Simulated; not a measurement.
# I(V) of V(100) / 4.5 Å / 1 layer W(100) / 4.5 Å / V(100), part 2 of 2

Does scattering inside the middle film matter for V(100) / 4.5 Å / 1 layer W(100) / 4.5 Å / V(100)?

unnamed code; plane-wave DFT, PBE, PAW files; density and current solved under bias between two reservoirs (Landauer), atoms on ideal sites; PAW set soft_1.

So far. Step 2 (With a voltage probe of 100 meV): The biased cycles converged, and the potential of a lead differs from one period to the next by at most 40 meV, within some hundredths of an eV as wanted.

**3. Coherent transport alone**

The probe is taken away, which leaves coherent transport: elastic scattering and the film's resonances stay, the loss of phase and energy in the film goes, and states bound in the film are filled by rule, by the side they lie on.

File input.yaml:

```yaml
crystal:
  lattice:
    - [3.026, 0.0, 0.0]
    - [0.0, 3.026, 0.0]
    - [0.0, 0.0, 68.39]
  atoms:
    - { symbol: V, position: [0.0, 0.0, 0.1023541453] }
    - { symbol: V, position: [0.5, 0.5, 0.1244772628] }
    - { symbol: V, position: [0.0, 0.0, 0.1466003802] }
    - { symbol: V, position: [0.5, 0.5, 0.1687234976] }
    - { symbol: V, position: [0.0, 0.0, 0.190846615] }
    - { symbol: V, position: [0.5, 0.5, 0.2129697324] }
    - { symbol: V, position: [0.0, 0.0, 0.2350928498] }
    - { symbol: V, position: [0.5, 0.5, 0.2572159672] }
    - { symbol: V, position: [0.0, 0.0, 0.2793390847] }
    - { symbol: V, position: [0.5, 0.5, 0.3014622021] }
    - { symbol: V, position: [0.0, 0.0, 0.3235853195] }
    - { symbol: V, position: [0.5, 0.5, 0.3457084369] }
    - { symbol: V, position: [0.0, 0.0, 0.3678315543] }
    - { symbol: V, position: [0.5, 0.5, 0.3899546717] }
    - { symbol: V, position: [0.0, 0.0, 0.4120777892] }
    - { symbol: V, position: [0.5, 0.5, 0.4342009066] }
    - { symbol: W, position: [0.0, 0.0, 0.5] }
    - { symbol: V, position: [0.5, 0.5, 0.5657990934] }
    - { symbol: V, position: [0.0, 0.0, 0.5879222108] }
    - { symbol: V, position: [0.5, 0.5, 0.6100453283] }
    - { symbol: V, position: [0.0, 0.0, 0.6321684457] }
    - { symbol: V, position: [0.5, 0.5, 0.6542915631] }
    - { symbol: V, position: [0.0, 0.0, 0.6764146805] }
    - { symbol: V, position: [0.5, 0.5, 0.6985377979] }
    - { symbol: V, position: [0.0, 0.0, 0.7206609153] }
    - { symbol: V, position: [0.5, 0.5, 0.7427840328] }
    - { symbol: V, position: [0.0, 0.0, 0.7649071502] }
    - { symbol: V, position: [0.5, 0.5, 0.7870302676] }
    - { symbol: V, position: [0.0, 0.0, 0.809153385] }
    - { symbol: V, position: [0.5, 0.5, 0.8312765024] }
    - { symbol: V, position: [0.0, 0.0, 0.8533996198] }
    - { symbol: V, position: [0.5, 0.5, 0.8755227372] }
    - { symbol: V, position: [0.0, 0.0, 0.8976458547] }
kpoints:
  mp_grid: { grid: [6, 6, 1] }
hamiltonian:
  xc: pbe
  pseudopotentials: { kind: paw, paw: { folder: soft_1 } }
scf:
  occupations: { method: fermi_dirac, width: 0.1 }
  max_iter: 80
output:
  current_voltage:
    leads: [[7, 9], [24, 26]]
    bias: [0.5]
    kmesh: [12, 12]
    de: 0.036
    electrode_ends: [15, 17]
  write_potential: true
  write_density: true
  volumetric_format: npy
```

Started as:

```
$ dft run input.yaml --threads 4 --pin off --max-ram 15360MiB --backend cpu --events-out ev --progress --plain --runs-dir out
```

Numbers of over 12 decimals in the logs are rounded to 6 here.

The program printed:

```text
[...]
Crystal: 33 atoms, lattice volume = 626.225 Å³
Basis set: ecut = 420 eV, 12085 PW (Γ)
Bands: 258, of which v1, the nominal top of the filled ones, is band 215 counted from 1 (214 counted from 0)
Symmetry: 16 space group operations
[...]
k-points: 10 of 36
[...]
SCF iter   1: F=—  HF=-103615.211382 eV  |F-HF|=—  |Δ(HF+E_count)|=         —  Δρ=1.15e-1  dr2=4.36e3  ethr=3.10e-3  ⟨swp⟩=8.3  Hψ=10520  notcnv=0
[...]
SCF iter  15: F=-103573.094041 eV  HF=-103573.094041 eV  |F-HF|=8.28e-8  |Δ(HF+E_count)|=   9.65e-9  Δρ=1.30e-6  dr2=9.47e-8  ethr=2.33e-11  ⟨swp⟩=37.5  Hψ=15623  notcnv=0
SCF 1 converged in 15 iterations: F = -103573.094041 eV  dr2 = 9.47e-8
[...]
bias +0 V, iteration  1: dr2 2.47e-1 eV, mean Fermi level 11.0072 eV
bias +0 V, iteration  2: dr2 2.06e-3 eV, mean Fermi level 11.0084 eV
bias +0 V, iteration  3: dr2 5.26e-4 eV, mean Fermi level 11.0072 eV
bias +0 V, iteration  4: dr2 5.77e-5 eV, mean Fermi level 11.0078 eV
bias +0 V, iteration  5: dr2 9.67e-5 eV, mean Fermi level 11.0077 eV
bias +0 V, iteration  6: dr2 3.21e-5 eV, mean Fermi level 11.0078 eV
bias +0 V, iteration  7: dr2 2.70e-6 eV, mean Fermi level 11.0078 eV
bias +0 V, iteration  8: dr2 1.84e-8 eV, mean Fermi level 11.0078 eV
bias +0.5 V, iteration  1: dr2 3.72e3 eV, mean Fermi level 11.0314 eV
bias +0.5 V, iteration  2: dr2 8.84e2 eV, mean Fermi level 11.0176 eV
bias +0.5 V, iteration  3: dr2 5.23e1 eV, mean Fermi level 11.0007 eV
bias +0.5 V, iteration  4: dr2 2.11e-1 eV, mean Fermi level 11.0070 eV
bias +0.5 V, iteration  5: dr2 2.99e-2 eV, mean Fermi level 11.0074 eV
bias +0.5 V, iteration  6: dr2 2.73e-3 eV, mean Fermi level 11.0075 eV
bias +0.5 V, iteration  7: dr2 5.16e-4 eV, mean Fermi level 11.0075 eV
bias +0.5 V, iteration  8: dr2 9.80e-5 eV, mean Fermi level 11.0074 eV
bias +0.5 V, iteration  9: dr2 2.01e-5 eV, mean Fermi level 11.0074 eV
bias +0.5 V, iteration 10: dr2 5.31e-7 eV, mean Fermi level 11.0074 eV
bias +0.5 V, iteration 11: dr2 4.81e-7 eV, mean Fermi level 11.0073 eV
bias +0.5 V, iteration 12: dr2 2.15e-7 eV, mean Fermi level 11.0073 eV
bias +0.5 V, iteration 13: dr2 1.02e-8 eV, mean Fermi level 11.0073 eV
transmission: 98 of 980 steps passed
transmission: 199 of 980 steps passed
[...]
transmission: 980 of 980 steps passed
[...]
SCF converged after 15 iterations
Free energy (F): -103573.094041 eV
[...]
Internal energy: -103571.176599 eV  (E = F + TS)
E sigma→0 (E₀):  -103572.135320 eV
Entropy (-TS):   -1.917442 eV (-58.104 meV/atom)
Fermi energy:    11.003991 eV
[...]
--- Band table (eV; the first three rows and the last of 10) ---
  k-point 0: bands = [... 211 lower, 11.4072, 11.4200, 11.4200, 11.4200, 11.4200, 11.4471, 11.4471, 11.5203, ... 39 higher]
  k-point 1: bands = [... 211 lower, 11.1732, 11.2240, 11.2561, 11.2857, 11.2971, 11.3190, 11.3191, 11.3494, ... 39 higher]
  k-point 2: bands = [... 211 lower, 11.0895, 11.0902, 11.1975, 11.2021, 11.2249, 11.2249, 11.2276, 11.2276, ... 39 higher]
  k-point 9: bands = [... 211 lower, 10.8996, 10.8996, 10.9009, 10.9009, 11.3268, 11.3268, 11.3278, 11.3278, ... 39 higher]
--- Current–voltage curve ---
[...]
electrodes : end at 29.70 and 38.69 Å
  density    : 514 bands, filled at a thermal energy of 1.000e-1 eV; current at 300 K
[...]
At 0 V the conductance is 1.3467e-5 S, 1.4707e14 S/m².
  At 0.5 V, more electrons lie in bound states, which couple to no lead and are filled by their side, than have moved since 0 V: before a thin film that holds them the field can be low. See output.current_voltage.electrode_ends.
```

It took 19 min on 4 threads of Arm Neoverse V1, shared host; peak memory 8.6 GiB.

Numbers from this step:

| Property | Result |
| --- | --- |
| conductance at 0 V | 1.47e14 S/m² |
| conductance at 0 V per cell | 0.1738 G₀ |
| current at 0.5 V | 4.36e-6 A |
| voltage drop at 0.5 V | 0.4810 V |
| I/V at the lowest positive bias, per cell | 0.1125 G₀ |

Cell area 9.157 Å². The current through one cell, I by bias:

```
bias (V)  current through one cell, I (μA)
   0.000                                 0
   0.500                              4.36
```

Curves for up to five of the biases; the window between the two Fermi levels is ±V/2. Transmission per spin, zone mean against energy, zero at the mean Fermi level; read off at these points:

```
energy (eV)    0 V   0.5 V
     -0.540      -   0.119
     -0.504      -  0.0932
     -0.468      -   0.117
     -0.432      -   0.162
     -0.396      -   0.168
     -0.360      -   0.130
     -0.324      -  0.0818
     -0.288  0.136  0.0726
     -0.252  0.139  0.0820
     -0.216  0.184  0.0702
     -0.180  0.193  0.0882
     -0.144  0.255   0.101
     -0.108  0.239  0.0702
     -0.072  0.188   0.102
     -0.036  0.170  0.0813
      0.000  0.168   0.150
      0.036  0.163   0.188
      0.072  0.184   0.192
      0.108  0.170   0.134
      0.144  0.184  0.0928
      0.180  0.173   0.112
      0.216  0.232   0.119
      0.252  0.247  0.0931
      0.288  0.226  0.0755
      0.324      -  0.0949
      0.360      -  0.0885
      0.396      -  0.0702
      0.432      -  0.0619
      0.468      -  0.0705
      0.504      -  0.0735
      0.540      -  0.0426
```

Table of open channels of the leads at 0 V, zone mean by energy, zero at the Fermi level:

```
energy (eV)  channels left  channels right
     -0.288           2.66            2.66
     -0.252           2.88            2.88
     -0.216           2.97            2.97
     -0.180           2.97            2.97
     -0.144           2.97            2.97
     -0.108           2.69            2.69
     -0.072           2.52            2.52
     -0.036           2.47            2.47
      0.000           2.41            2.41
      0.036           2.35            2.35
      0.072           2.35            2.35
      0.108           2.27            2.27
      0.144           2.27            2.27
      0.180           2.19            2.19
      0.216           1.94            1.94
      0.252           1.88            1.88
      0.288           1.69            1.69
```

The Hartree potential energy less that at 0 V, planar mean, 0.5 V by z:

```
z (Å)  Hartree potential energy less that at 0 V, planar mean, 0.5 V (eV)
  2.5                                                               0.132
  5.0                                                               0.245
  7.5                                                               0.249
 10.0                                                               0.250
 12.5                                                               0.249
 15.0                                                               0.246
 17.5                                                               0.239
 20.0                                                               0.242
 22.5                                                               0.242
 25.0                                                               0.244
 27.5                                                               0.229
 30.0                                                               0.205
 32.5                                                              0.0768
 35.0                                                             -0.0483
 37.5                                                             -0.0978
 40.0                                                              -0.226
 42.5                                                              -0.240
 45.0                                                              -0.242
 47.5                                                              -0.245
 50.0                                                              -0.247
 52.5                                                              -0.249
 55.0                                                              -0.250
 57.5                                                              -0.250
 60.0                                                              -0.250
 62.5                                                              -0.257
 65.0                                                              -0.177
 67.5                                                             -0.0464
```

The conductance at 0 V is 1.5e14 S/m², 3.6 % under the 1.5e14 S/m² of the last finished run.

**4. Results**

- conductance at 0 V, with the probe: 1.5e14 S/m²
- current density at 0.5 V, with the probe: 6.42e13 A/m²
- voltage drop at 0.5 V, with the probe: 0.471 V

In words: With the voltage probe the junction passes 6.4e13 A/m² at 0.5 V and has a conductance of 1.5e14 S/m² at 0 V. With 0.18 G0 per surface cell the junction lies between tunnelling and contact. 94.2 % of the bias falls between the cuts in the two leads at 0.5 V, the rest at the reservoirs. On every other k-point the current with the probe differs by up to 30 % (at 0.5 V), so the mesh isn't converged. On every other k-point the current without the probe differs by up to 25 % (at 0.5 V), so the mesh isn't converged. With the voltage probe the current at 0.5 V is 1.35 times that of coherent transport alone; a probe lets electrons enter the film and leave at another wavevector and energy, and it also changes the film's filling under bias. Spin-orbit coupling is left out, which matters for W. W(100) is compressed by 4.4 % in plane to fit V(100).

[Logs are printed without paths, hosts, clocks, repeated set-up lines and the standing remarks that a program may print on its own settings, such as how far it seeks lower states.]

[Hosts, paths, dates, database ids (printed as entryN), source tags and the programs' standing remarks are cut or masked in the printed files.]
